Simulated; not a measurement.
Records of electronic-structure calculations.

**Antimonene bilayer (AA') in a perpendicular field**

The cell holds 4 atoms: 4 Sb. Its edges and angles: a = 4.066 Å, b = 4.066 Å, c = 25.346 Å, α = 90.0°, β = 90.0°, γ = 120.0°. Regions: layer 1: antimonene, 2 atoms (2 Sb); layer 2: antimonene, 2 atoms (2 Sb). Vacuum lies along c.

```xyz
4
Lattice="4.0661 0.0000 0.0000 -2.0331 3.5214 0.0000 0.0000 0.0000 25.3458" Properties=species:S:1:pos:R:3
Sb    2.0331    1.1738    9.0000
Sb    0.0000    2.3476   10.6523
Sb    0.0000    2.3476   14.6935
Sb    2.0331    1.1738   16.3458
```

- method: plane-wave DFT, PBE-D3(BJ), built-in PAW (and 1 further level or step)
- program: unnamed code
- settings of one run: cutoff 420 eV, 12×12×1 k-mesh, smearing width 0.02585 eV, 2 layers, stack antimonene bilayer (AA'), PAW set soft 2
- cost: 6 runs, 8.8 min in all on 2 threads of Arm Neoverse N1, shared host (the runs of this entry)
- notes: The program’s warnings: xc potential rough in thin density. Semilocal functionals give gaps that are too small, and excitons are not included. Spin-orbit coupling is left out, which matters for the bands of elements this heavy.
- gap without field: 0.880 eV
- ionisation energy, upper face: 4.68 eV
- electron affinity, upper face: 3.80 eV
- equivalent conductor thickness, atoms held: 9.32 Å

The induced dipole equals that of a perfect conductor 9.32 Å thick, while the outer atoms lie 7.35 Å apart; an out-of-plane ε follows only once a thickness t is chosen, by 1 − 1/ε = 9.32 Å / t. The gap goes from 0.88 eV to 0.73 eV at 0.3 V/Å.

[Logs are printed without paths, hosts, clocks, repeated set-up lines and the standing remarks that a program may print on its own settings, such as how far it seeks lower states.]

[Hosts, paths, dates, database ids (printed as entryN), source tags and the programs' standing remarks are cut or masked in the printed files.]

[Maps of the electrostatic potential energy from the program leave out the sawtooth potential of an applied field or a dipole correction, so their vacuum need not be flat; planar profiles and work functions include it.]
